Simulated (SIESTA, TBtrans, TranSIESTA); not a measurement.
# 11 atomic layers of ZnS(001), S-terminated, between Pt(100) leads (relaxed at zero bias, lead layers held): electron transport, part 2 of 2

Aim: how much does the transmission of 11 atomic layers of ZnS(001), S-terminated, between Pt(100) leads (relaxed at zero bias, lead layers held) hang on the level of theory, and what does each level cost? The current runs along the third cell vector; the first and last atoms are layers of the leads.

SIESTA 5.4.2, TranSIESTA 5.4.2 and TBtrans 5.4.2; PBE, numerical atomic orbitals (DZP), PseudoDojo norm-conserving files converted to PSML; other levels are named step by step (the session's first sound run).

So far, conductance (G₀): step 5 (T(E) at 0 V) 0.00263. Also open channels of the lead: step 5 4.12.

## 6. Self-consistent junction, 0 V, case periodic cell

This step: PBE, numerical atomic orbitals (DZP), PseudoDojo norm-conserving files converted to PSML; periodic run of the junction (SIESTA 5.4.2).

Changed here: periodic cell. A periodic run needs no contour and no self-energies in its cycle; at zero bias it agrees with the open one where the leads screen well.

DEV.fdf

```
SystemLabel DEV
NumberOfAtoms 37
NumberOfSpecies 3
%block ChemicalSpeciesLabel
  1 78 Pt
  2 16 S
  3 30 Zn
%endblock ChemicalSpeciesLabel
LatticeConstant 1.0 Ang
%block LatticeVectors
  3.970000 0.000000 0.000000
  0.000000 3.970000 0.000000
  0.000000 0.000000 40.081613
%endblock LatticeVectors
AtomicCoordinatesFormat Ang
%block AtomicCoordinatesAndAtomicSpecies
  0.000000 0.000000 0.992500 1
  1.985000 1.985000 0.992500 1
  1.985000 0.000000 2.977500 1
  0.000000 1.985000 2.977500 1
  0.000000 0.000000 4.962500 1
  1.985000 1.985000 4.962500 1
  1.985000 0.000000 6.947500 1
  0.000000 1.985000 6.947500 1
  -0.000000 -0.000000 8.958185 1
  1.985000 1.985000 8.874546 1
  1.985000 0.000000 10.832154 1
  -0.000000 1.985000 11.058549 1
  0.000000 -0.000000 12.471814 2
  1.985000 -0.000000 13.778493 3
  1.985000 1.985000 15.090525 2
  -0.000000 1.985000 16.408173 3
  -0.000000 0.000000 17.726401 2
  1.985000 -0.000000 19.048054 3
  1.985000 1.985000 20.369788 2
  0.000000 1.985000 21.688224 3
  0.000000 -0.000000 23.005889 2
  1.985000 0.000000 24.319309 3
  1.985000 1.985000 25.626265 2
  1.985000 0.000000 27.270520 1
  -0.000000 1.985000 27.039952 1
  -0.000000 0.000000 29.232923 1
  1.985000 1.985000 29.146361 1
  1.985000 0.000000 31.153056 1
  -0.000000 1.985000 31.172424 1
  0.000000 0.000000 33.134113 1
  1.985000 1.985000 33.134113 1
  1.985000 0.000000 35.119113 1
  0.000000 1.985000 35.119113 1
  0.000000 0.000000 37.104113 1
  1.985000 1.985000 37.104113 1
  1.985000 0.000000 39.089113 1
  0.000000 1.985000 39.089113 1
%endblock AtomicCoordinatesAndAtomicSpecies
XC.Functional GGA
XC.Authors PBE
PAO.BasisSize DZP
PAO.EnergyShift 0.01 Ry
PAO.SplitNorm 0.15
Mesh.Cutoff 300 Ry
ElectronicTemperature 300 K
Spin non-polarized
MaxSCFIterations 200
SCF.MustConverge true
SCF.DM.Tolerance 0.0001
SCF.H.Tolerance 0.001 eV
SCF.Mixer.Method Pulay
SCF.Mixer.Weight 0.05
SCF.Mixer.History 10
WriteMullikenPop 1
%block kgrid.MonkhorstPack
  8 0 0 0.0
  0 8 0 0.0
  0 0 2 0.0
%endblock kgrid.MonkhorstPack
%block TS.Elecs
  Left
  Right
%endblock TS.Elecs
%block TS.Elec.Left
  HS ELEC.TSHS
  DM-init bulk
  chemical-potential Left
  semi-inf-direction -A3
  electrode-position 1
  bulk true
  Eta 0.0001 eV
  Out-of-core false
  tbt.Out-of-core false
%endblock TS.Elec.Left
%block TS.Elec.Right
  HS ELEC.TSHS
  DM-init bulk
  chemical-potential Right
  semi-inf-direction +A3
  electrode-position end -1
  bulk true
  Eta 0.0001 eV
  Out-of-core false
  tbt.Out-of-core false
%endblock TS.Elec.Right
%block TS.ChemPots
  Left
  Right
%endblock TS.ChemPots
%block TS.ChemPot.Left
  mu V/2
  contour.eq
    begin
      C-Left
      T-Left
    end
%endblock TS.ChemPot.Left
%block TS.Contour.C-Left
  part circle
  from -150.0 eV + V/2 to -10 kT + V/2
  points 40
  method g-legendre
%endblock TS.Contour.C-Left
%block TS.Contour.T-Left
  part tail
  from prev to inf
  points 10
  method g-fermi
%endblock TS.Contour.T-Left
%block TS.ChemPot.Right
  mu -V/2
  contour.eq
    begin
      C-Right
      T-Right
    end
%endblock TS.ChemPot.Right
%block TS.Contour.C-Right
  part circle
  from -150.0 eV - V/2 to -10 kT - V/2
  points 40
  method g-legendre
%endblock TS.Contour.C-Right
%block TS.Contour.T-Right
  part tail
  from prev to inf
  points 10
  method g-fermi
%endblock TS.Contour.T-Right
TS.Elecs.Neglect.Principal true
TS.Contours.Eq.Pole 2.5 eV
%block TS.Contours.nEq
  neq
%endblock TS.Contours.nEq
%block TS.Contour.nEq.neq
  part line
  from -|V|/2 - 5 kT to |V|/2 + 5 kT
  delta 0.02 eV
  method mid-rule
%endblock TS.Contour.nEq.neq
Diag.ParallelOverK true
SaveElectrostaticPotential true
DM.UseSaveDM true
SolutionMethod diagon
TS.HS.Save true
```

Command:

```console
$ OMP_NUM_THREADS=1 mpirun -n 4 siesta DEV.fdf > periodic.scf0.out
```

The job ended after 18 min (4 MPI ranks of Arm Neoverse V1, shared host; peak memory 1.4 GiB).

Counted from each run's Fermi level, the end layer's on-site energies lie 0.0087 eV from those of the bulk electrode, a small step on average.

## 7. T(E) at 0 V, case periodic cell

This step: PBE, numerical atomic orbitals (DZP), PseudoDojo norm-conserving files converted to PSML; Hamiltonian of the periodic cell between leads' self-energies (TBtrans 5.4.2).

TBT.fdf

```
TS.Voltage 0 eV
TBT.HS DEV.TSHS
%block TBT.k
  14 0 0 0.0
  0 14 0 0.0
  0 0 1 0.0
%endblock TBT.k
%block TBT.Contour.line
  from -0.62 eV to 0.62 eV
  delta 0.04 eV
  method mid-rule
%endblock TBT.Contour.line
TBT.T.Bulk true
TBT.DOS.Gf true
TBT.T.Eig 0
TBT.Elecs.Eta 0.0001 eV
%include DEV.fdf
```

Command:

```console
$ OMP_NUM_THREADS=1 mpirun -n 4 tbtrans TBT.fdf > periodic.tbt0.out
```

The job ended after 6 min (4 MPI ranks; peak memory 0.23 GiB).

One spin. Table of transmission by energy, zero at the Fermi level:

energy (eV), transmission and a bar:
```
   -0.600     0.0011 
   -0.560     0.0011 
   -0.480     0.0011 
   -0.440     0.0012 
   -0.360     0.0013 
   -0.320     0.0013 
   -0.240     0.0015 #
   -0.200     0.0017 #
   -0.160     0.0016 #
   -0.080     0.0024 ##
   -0.040     0.0019 #
    0.000     0.0023 ##
    0.040     0.0028 ##
    0.080     0.0041 ####
    0.160     0.0081 ##########
    0.200     0.0038 ####
    0.240     0.0225 ##############################
    0.320     0.0060 #######
    0.360     0.0038 ####
    0.440     0.0172 #######################
    0.480     0.0058 #######
    0.560     0.0050 ######
    0.600     0.0058 #######
```

The conductance is 0.00251 G0, 4.8 % under that of the case PBE, DZP. That is a thermal mean; T at the Fermi level itself gives 0.00226 G0, and T(E) is not smooth near it. Per area that is a resistance of 0.812 Ω µm².

## 8. Self-consistent junction, 0 V, case basis SZP, periodic cell

This step: PBE, numerical atomic orbitals (SZP), PseudoDojo norm-conserving files converted to PSML; periodic run of the junction (SIESTA 5.4.2).

Changed here: basis SZP, periodic cell. A smaller basis is cheaper as a rule and a larger one more complete; the conductance shows what that is worth. The electrode was run again at this level first.

Changes to DEV.fdf since step 6:

```diff
@@ -56,3 +56,3 @@
 XC.Authors PBE
-PAO.BasisSize DZP
+PAO.BasisSize SZP
 PAO.EnergyShift 0.01 Ry
@@ -87,3 +87,3 @@
   Eta 0.0001 eV
-  Out-of-core false
+  Out-of-core true
   tbt.Out-of-core false
@@ -98,3 +98,3 @@
   Eta 0.0001 eV
-  Out-of-core false
+  Out-of-core true
   tbt.Out-of-core false
```

Command:

```console
$ OMP_NUM_THREADS=1 mpirun -n 4 siesta DEV.fdf > szp.scf0.out
```

Run time: 6.7 min. Hardware: 4 MPI ranks; peak memory 1.2 GiB.

Counted from each run's Fermi level, the end layer's on-site energies lie 0.011 eV from those of the bulk electrode, a small step on average. The largest force on an atom between the electrode layers is 0.52 eV/Å.

## 9. T(E) at 0 V, case basis SZP, periodic cell

This step: PBE, numerical atomic orbitals (SZP), PseudoDojo norm-conserving files converted to PSML; Hamiltonian of the periodic cell between leads' self-energies (TBtrans 5.4.2).

TBT.fdf is that of step 7.

Command:

```console
$ OMP_NUM_THREADS=1 mpirun -n 4 tbtrans TBT.fdf > szp.tbt0.out
```

Elapsed: 2 min, on 4 MPI ranks; peak memory 0.21 GiB.

One spin. Table of transmission by energy, zero at the Fermi level:

```
energy (eV)  transmission
     -0.600        8.7e-5
     -0.560        8.7e-5
     -0.520        8.9e-5
     -0.480        9.0e-5
     -0.440        9.7e-5
     -0.400        1.0e-4
     -0.360        1.0e-4
     -0.320        1.2e-4
     -0.280        1.3e-4
     -0.240        1.3e-4
     -0.200        1.9e-4
     -0.160        1.8e-4
     -0.120        1.8e-4
     -0.080        2.1e-4
     -0.040        1.4e-4
      0.000        1.6e-4
      0.040        1.7e-4
      0.080        1.8e-4
      0.120        5.0e-4
      0.160        2.1e-4
      0.200        1.6e-4
      0.240        5.6e-4
      0.280        1.6e-4
      0.320        1.5e-4
      0.360        9.4e-5
      0.400        9.4e-5
      0.440        9.1e-4
      0.480        1.4e-4
      0.520        1.3e-4
      0.560        1.2e-4
      0.600        1.1e-4
```

The conductance is 1.7e-4 G0, 0.064 times that of the case PBE, DZP. Per area that is a resistance of 12.1 Ω µm².

## 10. Self-consistent junction, 0 V, case functional LDA, periodic cell

This step: LDA, numerical atomic orbitals (DZP), PseudoDojo norm-conserving files converted to PSML; periodic run of the junction (SIESTA 5.4.2).

Changed here: functional LDA, periodic cell. The functional moves the levels of the channel against the Fermi level. The electrode was run again at this level first.

Changes to DEV.fdf since step 8:

```diff
@@ -54,5 +54,5 @@
 %endblock AtomicCoordinatesAndAtomicSpecies
-XC.Functional GGA
-XC.Authors PBE
-PAO.BasisSize SZP
+XC.Functional LDA
+XC.Authors PW92
+PAO.BasisSize DZP
 PAO.EnergyShift 0.01 Ry
@@ -87,3 +87,3 @@
   Eta 0.0001 eV
-  Out-of-core true
+  Out-of-core false
   tbt.Out-of-core false
@@ -98,3 +98,3 @@
   Eta 0.0001 eV
-  Out-of-core true
+  Out-of-core false
   tbt.Out-of-core false
```

Command:

```console
$ OMP_NUM_THREADS=1 mpirun -n 4 siesta DEV.fdf > lda.scf0.out
```

The job ended after 18 min (4 MPI ranks; peak memory 1.4 GiB).

Counted from each run's Fermi level, the end layer's on-site energies lie 0.0086 eV from those of the bulk electrode, a small step on average. The largest force on an atom between the electrode layers is 0.32 eV/Å.

## 11. T(E) at 0 V, case functional LDA, periodic cell

This step: LDA, numerical atomic orbitals (DZP), PseudoDojo norm-conserving files converted to PSML; Hamiltonian of the periodic cell between leads' self-energies (TBtrans 5.4.2).

TBT.fdf is that of step 9.

Command:

```console
$ OMP_NUM_THREADS=1 mpirun -n 4 tbtrans TBT.fdf > lda.tbt0.out
```

Elapsed: 5.6 min, on 4 MPI ranks; peak memory 0.23 GiB.

One spin. The transmission by energy, zero at the Fermi level:

energy (eV), transmission and a bar:
```
   -0.600     0.0017 
   -0.560     0.0017 
   -0.520     0.0018 
   -0.480     0.0018 
   -0.440     0.0019 
   -0.400     0.0020 
   -0.360     0.0020 #
   -0.320     0.0021 #
   -0.280     0.0022 #
   -0.240     0.0024 #
   -0.200     0.0027 ##
   -0.160     0.0026 #
   -0.120     0.0031 ##
   -0.080     0.0038 ###
   -0.040     0.0034 ###
    0.000     0.0039 ###
    0.040     0.0049 #####
    0.080     0.0071 #########
    0.120     0.0097 #############
    0.160     0.0076 #########
    0.200     0.0069 ########
    0.240     0.0206 ##############################
    0.280     0.0118 ################
    0.320     0.0099 #############
    0.360     0.0080 ##########
    0.400     0.0054 ######
    0.440     0.0150 #####################
    0.480     0.0097 #############
    0.520     0.0081 ##########
    0.560     0.0095 ############
    0.600     0.0112 ###############
```

The conductance is 0.00434 G0, 1.6 times that of the case PBE, DZP. That is a thermal mean; T at the Fermi level itself gives 0.00390 G0, and T(E) is not smooth near it. Per area that is a resistance of 0.469 Ω µm².

## 12. Self-consistent junction, 0 V

This step: PBE, numerical atomic orbitals (DZP), PseudoDojo norm-conserving files converted to PSML; periodic run of the junction (SIESTA 5.4.2).

 The transverse mesh named in this case acts in the transmission step alone.

Changes to DEV.fdf since step 10:

```diff
@@ -54,4 +54,4 @@
 %endblock AtomicCoordinatesAndAtomicSpecies
-XC.Functional LDA
-XC.Authors PW92
+XC.Functional GGA
+XC.Authors PBE
 PAO.BasisSize DZP
```

Command:

```console
$ OMP_NUM_THREADS=1 mpirun -n 4 siesta DEV.fdf > dense.scf0.out
```

Wall time 17 min (4 MPI ranks); peak memory 1.4 GiB.

Counted from each run's Fermi level, the end layer's on-site energies lie 0.0087 eV from those of the bulk electrode, a small step on average.

## 13. T(E) at 0 V (run 2)

This step: PBE, numerical atomic orbitals (DZP), PseudoDojo norm-conserving files converted to PSML; Hamiltonian of the periodic cell between leads' self-energies (TBtrans 5.4.2).

Changes to TBT.fdf since step 11:

```diff
@@ -3,4 +3,4 @@
 %block TBT.k
-  14 0 0 0.0
-  0 14 0 0.0
+  28 0 0 0.0
+  0 28 0 0.0
   0 0 1 0.0
```

Command:

```console
$ OMP_NUM_THREADS=1 mpirun -n 4 tbtrans TBT.fdf > dense.tbt0.out
```

The job ended after 23 min (4 MPI ranks; peak memory 0.23 GiB).

One spin. The transmission by energy, zero at the Fermi level:

energy (eV), transmission and a bar:
```
   -0.600     0.0011 
   -0.560     0.0011 
   -0.520     0.0011 
   -0.480     0.0011 
   -0.440     0.0012 
   -0.400     0.0012 
   -0.360     0.0013 #
   -0.320     0.0013 #
   -0.280     0.0014 #
   -0.240     0.0015 #
   -0.200     0.0017 ##
   -0.160     0.0017 ##
   -0.120     0.0018 ##
   -0.080     0.0022 ###
   -0.040     0.0029 #####
    0.000     0.0031 ######
    0.040     0.0030 #####
    0.080     0.0038 #######
    0.120     0.0039 ########
    0.160     0.0069 ################
    0.200     0.0063 ###############
    0.240     0.0083 ####################
    0.280     0.0119 ##############################
    0.320     0.0080 ###################
    0.360     0.0063 ##############
    0.400     0.0088 #####################
    0.440     0.0072 #################
    0.480     0.0043 #########
    0.520     0.0046 ##########
    0.560     0.0050 ###########
    0.600     0.0057 #############
```

The conductance is 0.00301 G0, 14 % over that of the case PBE, DZP. Per area that is a resistance of 0.677 Ω µm².

## 14. The ladder of levels

This step: transmission of one junction over levels of basis, functional and code, with cost (SIESTA post-processed).

The levels are set side by side. They share one geometry, unless a row names other leads, so they differ by the settings that each row names.

Times from shared hosts. Ladder, by row:

```
                                 level  program  T at E_F, sum over listed spins  conductance (G0)  r.m.s. of T(E) from the first row  core-minutes, all zero-bias steps
                              PBE, DZP  TBtrans                          0.00237           0.00263                                  0                              283.6
                         periodic cell  TBtrans                         0.002259          0.002505                           0.001599                              97.39
              basis SZP, periodic cell  TBtrans                          1.58e-4           1.68e-4                             0.0056                               35.6
         functional LDA, periodic cell  TBtrans                           0.0039          0.004339                           0.002776                              94.81
periodic cell, transverse k mesh 28×28  TBtrans                         0.003098          0.003005                           0.003333                              160.8
```

1e-10 stands for smaller values and for energies where a level's lead has no channel. Table of transmission by energy, zero at the Fermi level:

```
energy (eV)  PBE, DZP  periodic cell  basis SZP, periodic cell  functional LDA, periodic cell  periodic cell, transverse k mesh …
     -0.600   0.00110        0.00108                    8.7e-5                        0.00171                             0.00108
     -0.520   0.00112        0.00110                    8.9e-5                        0.00176                             0.00111
     -0.440   0.00120        0.00118                    9.7e-5                        0.00188                             0.00117
     -0.360   0.00130        0.00127                    1.0e-4                        0.00204                             0.00127
     -0.240   0.00154        0.00148                    1.3e-4                        0.00239                             0.00153
     -0.160   0.00168        0.00163                    1.8e-4                        0.00263                             0.00170
     -0.080   0.00240        0.00239                    2.1e-4                        0.00385                             0.00217
      0.000   0.00237        0.00226                    1.6e-4                        0.00390                             0.00310
      0.080   0.00453        0.00410                    1.8e-4                        0.00709                             0.00375
      0.160   0.00681        0.00811                    2.1e-4                        0.00762                             0.00685
      0.240    0.0241         0.0225                    5.6e-4                         0.0206                             0.00827
      0.360   0.00388        0.00379                    9.4e-5                        0.00799                             0.00628
      0.440   0.00862         0.0172                    9.1e-4                         0.0150                             0.00717
      0.520   0.00480        0.00452                    1.3e-4                        0.00808                             0.00462
      0.600   0.00632        0.00575                    1.1e-4                         0.0112                             0.00572
```

## 15. Outcome

| Property | Result |
| --- | --- |
| conductance, PBE, DZP | 0.00263 G₀ |
| conductance, periodic cell | 0.00251 G₀ |
| conductance, basis SZP, periodic cell | 1.7e-4 G₀ |
| conductance, functional LDA, periodic cell | 0.00434 G₀ |
| conductance, periodic cell, transverse k mesh 28×28 | 0.00301 G₀ |
| largest force component left on a free atom in the relaxation shown, at its settings | 0.0781 eV/Å |

What this shows: The conductance is 0.00263 G0 by PBE, DZP and spans 1.7e-4 (basis SZP, periodic cell) to 0.00434 G0 (functional LDA, periodic cell) over the 5 levels of the ladder counted here; side tests aren't counted. So the choice decides the result. In the case PBE, DZP the junction passes 0.064 % of what the lead's channels allow, which is tunnelling. Among rungs that give a conductance the cost spans 36 to 284 core-minutes on shared hosts, where costs within about 30 % count as alike and the number of cycles enters too; among the ladder's rungs the cheapest within 10 % of the conductance by PBE, DZP is periodic cell, a match at the Fermi level that need not hold over the whole curve. In the case PBE, DZP T(E) doesn't run one way near the Fermi level; it lies from 0.0020 to 0.0045 within 0.08 eV. T(E) is not on one transverse mesh throughout (14×14 and 28×28), so differences between cases hold the meshes' errors too. TranSIESTA warns that the electrodes have fewer than the 20 k-points along the current that it recommends. The first level has open boundaries; rungs on a periodic cell are best compared with each other, since against an open run the change of boundary enters too. The barrier is strained to the lead's lattice, with one termination and registry; semilocal functionals give it too small a gap. Spin-orbit coupling is left out. Of the session's 17 records, 4 are not shown: repeated electrode runs and relaxations, cycles of the same form as earlier ones, some side tests of settings, or summaries that rest on unsound runs.

[Logs are printed without paths, hosts, clocks, repeated set-up lines and the standing remarks that a program may print on its own settings, such as how far it seeks lower states.]

[Hosts, paths, dates, database ids (printed as entryN), source tags and the programs' standing remarks are cut or masked in the printed files.]
